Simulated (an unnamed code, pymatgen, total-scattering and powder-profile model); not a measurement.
# Nanoparticles of NaAgBr₃: total scattering

```cif
data_sample
_cell_length_a 5.31888
_cell_length_b 5.31888
_cell_length_c 5.31888
_cell_angle_alpha 90.0000
_cell_angle_beta 90.0000
_cell_angle_gamma 90.0000
_space_group_name_H-M_alt 'Pm-3m'
_space_group_IT_number 221
loop_
_space_group_symop_operation_xyz
  'x,y,z'
  '-x,-y,-z'
  '-y,x,z'
  'y,-x,-z'
  '-x,-y,z'
  'x,y,-z'
  'y,-x,z'
  '-y,x,-z'
  'x,-y,-z'
  '-x,y,z'
  '-y,-x,-z'
  'y,x,z'
  '-x,y,-z'
  'x,-y,z'
  'y,x,-z'
  '-y,-x,z'
  'z,x,y'
  '-z,-x,-y'
  'z,-y,x'
  '-z,y,-x'
  'z,-x,-y'
  '-z,x,y'
  'z,y,-x'
  '-z,-y,x'
  '-z,x,-y'
  'z,-x,y'
  '-z,-y,-x'
  'z,y,x'
  '-z,-x,y'
  'z,x,-y'
  '-z,y,x'
  'z,-y,-x'
  'y,z,x'
  '-y,-z,-x'
  'x,z,-y'
  '-x,-z,y'
  '-y,z,-x'
  'y,-z,x'
  '-x,z,y'
  'x,-z,-y'
  '-y,-z,x'
  'y,z,-x'
  '-x,-z,-y'
  'x,z,y'
  'y,-z,-x'
  '-y,z,x'
  'x,-z,y'
  '-x,z,-y'
loop_
_atom_site_label
_atom_site_type_symbol
_atom_site_fract_x
_atom_site_fract_y
_atom_site_fract_z
_atom_site_occupancy
  Ag1 Ag 0.000000 0.000000 0.000000 1
  Br1 Br 0.000000 0.500000 0.000000 1
  Na1 Na 0.500000 0.500000 0.500000 1
```

A made-up structure: cell and coordinates come from a r2SCAN relaxation of a made-up starting structure.

The strongest bulk X-ray lines for comparison, Q = 2π/d in Å⁻¹: 1.181 (100), 1.671 (110), 2.046 (111), 2.363 (200), 2.641 (210), 3.341 (220), 3.544 (221+300), 3.918 (311), 4.092 (222), 4.259 (320), 4.725 (400), 4.871 (410+322), 5.283 (420), 5.413 (421).

Particles are cut from the crystal about its first atom and not relaxed, so they need not be stoichiometric, and a nominal size takes in whole layers of atoms alone. The x-ray intensity is calculated by the Debye equation, I(Q) = Σ fi fj sin(Qr)/(Qr), with B = 0.92 Å², in vacuum. Maxima above Q = 0.8 Å⁻¹ and a tenth of the highest that stand out by 2 % of it or more (shoulders and weak bumps aren't listed), 20 at most, are given as Q in Å⁻¹ (height with the highest as 100, FWHM above the lower neighbouring dip in Å⁻¹, a dash where overlap or the end of the range hides it). Those well below the first Bragg line are fringes of the particle's shape; in small particles that line itself broadens and may shift down.

A plate (diameter 25.6 Å, thickness along c 5.6 Å), Ag21Br74Na32, 127 atoms:

1.20 (100, 0.22), 2.03 (47, -), 2.37 (100, 0.29), 3.35 (65, 0.31), 3.90 (38, -), 5.28 (40, 0.26), 7.04 (21, 0.44).

A plate (diameter 32 Å, thickness along c 7 Å), Ag29Br110Na64, 203 atoms:

1.20 (78, 0.22), 2.05 (46, -), 2.38 (100, 0.18), 2.65 (46, -), 3.35 (61, 0.25), 3.91 (36, -), 4.78 (26, -), 5.28 (37, 0.23), 7.04 (18, -), 7.48 (17, 0.18).

A plate (diameter 38.4 Å, thickness along c 8.4 Å), Ag45Br170Na88, 303 atoms:

1.20 (87, 0.17), 1.68 (24, -), 2.09 (37, -), 2.38 (100, 0.16), 2.65 (45, -), 3.35 (58, 0.20), 3.91 (31, -), 4.76 (23, -), 5.29 (34, 0.19), 7.05 (16, -), 7.49 (15, 0.16).

Another particle, a sphere, gives: 1.16 (81, 0.46), 2.38 (100, 0.59), 3.36 (82, 0.38), 4.05 (44, -), 4.81 (32, -), 5.29 (47, 0.30), 5.80 (33, -), 7.04 (24, 0.31), 7.53 (21, -), 8.78 (16, -).

Q (Å⁻¹), I per atom and a bar:
```
     0.50        653 #############
     0.69        577 ###########
     0.88        444 ########
     1.07        984 ######################
     1.26        928 #####################
     1.48        349 #####
     1.68        224 ##
     1.87        422 #######
     2.06        630 #############
     2.25       1150 ###########################
     2.44       1282 ##############################
     2.63        928 #####################
     2.82        480 #########
     3.01        267 ###
     3.20        713 ###############
     3.42       1019 #######################
     3.61        568 ###########
     3.80        399 #######
     3.99        559 ###########
     4.19        496 #########
     4.38        295 ####
     4.57        276 ###
     4.76        412 #######
     4.95        381 ######
     5.14        481 #########
     5.36        573 ###########
     5.55        340 #####
     5.74        413 #######
     5.93        350 #####
     6.12        249 ###
     6.31        259 ###
     6.51        242 ###
     6.70        263 ###
     6.89        280 ####
     7.08        311 ####
     7.30        247 ###
     7.49        272 ###
     7.68        256 ###
     7.87        234 ##
     8.06        190 #
     8.25        180 #
     8.44        203 ##
     8.63        203 ##
     8.82        204 ##
     9.02        172 #
     9.24        147 
     9.43        145 
     9.62        165 #
     9.81        166 #
    10.00        151
```

**Question.** How large is it?

Scherrer's relation in Q reads D ≈ 2π × 0.9/ΔQ. The narrowest strong maximum with a readable width, at 5.29 Å⁻¹ with ΔQ = 0.30 Å⁻¹, gives 19 Å. That is rough: merged lines widen a maximum, a width read above overlapping tails runs narrow, and for a sphere the mean column length is 3/4 of the diameter; in other shapes each line measures the size along its own normal. The particle was a sphere (diameter 20 Å), Ag27Br84Na32, 143 atoms.

Small-angle scattering of one of these particles (intensity per atom):

```
Q (Å⁻¹)         I
  0.020  1.69e+05
  0.024  1.68e+05
  0.029  1.66e+05
  0.036  1.63e+05
  0.043  1.59e+05
  0.053  1.53e+05
  0.064  1.44e+05
  0.078  1.32e+05
  0.094  1.16e+05
  0.115  9.67e+04
  0.139  7.38e+04
  0.169  5.02e+04
  0.205  3.02e+04
  0.249  1.72e+04
  0.303  1.11e+04
  0.367  7.15e+03
  0.446  3.64e+03
  0.542  2.02e+03
  0.658       898
  0.798       335
  0.969       199
  1.177  1.14e+03
  1.429       185
```

Q: What does the Guinier range give?

ln I against Q² below Q Rg ≈ 1.1 gives Rg = 11.5 Å (from the coordinates, 11.5 Å). It is the plate (diameter 32 Å, thickness along c 7 Å).

Measured cost of this study's runs, whether or not they are used above (NaAgBr3), all on 4 threads of AMD EPYC 9B45 (Zen 5), shared host:

| program | run | level | atoms | k-mesh | cutoff | wall time |
| --- | --- | --- | --- | --- | --- | --- |
| pymatgen | X-ray powder pattern | – | – | – | – | 0.83 s |
| unnamed code | cell relaxation | r2SCAN | 5 | 6×6×6 | 500 eV | 5.7 s |

[Logs are printed without paths, hosts, clocks, repeated set-up lines and the standing remarks that a program may print on its own settings, such as how far it seeks lower states.]

[A formula made up here can match a known compound.]
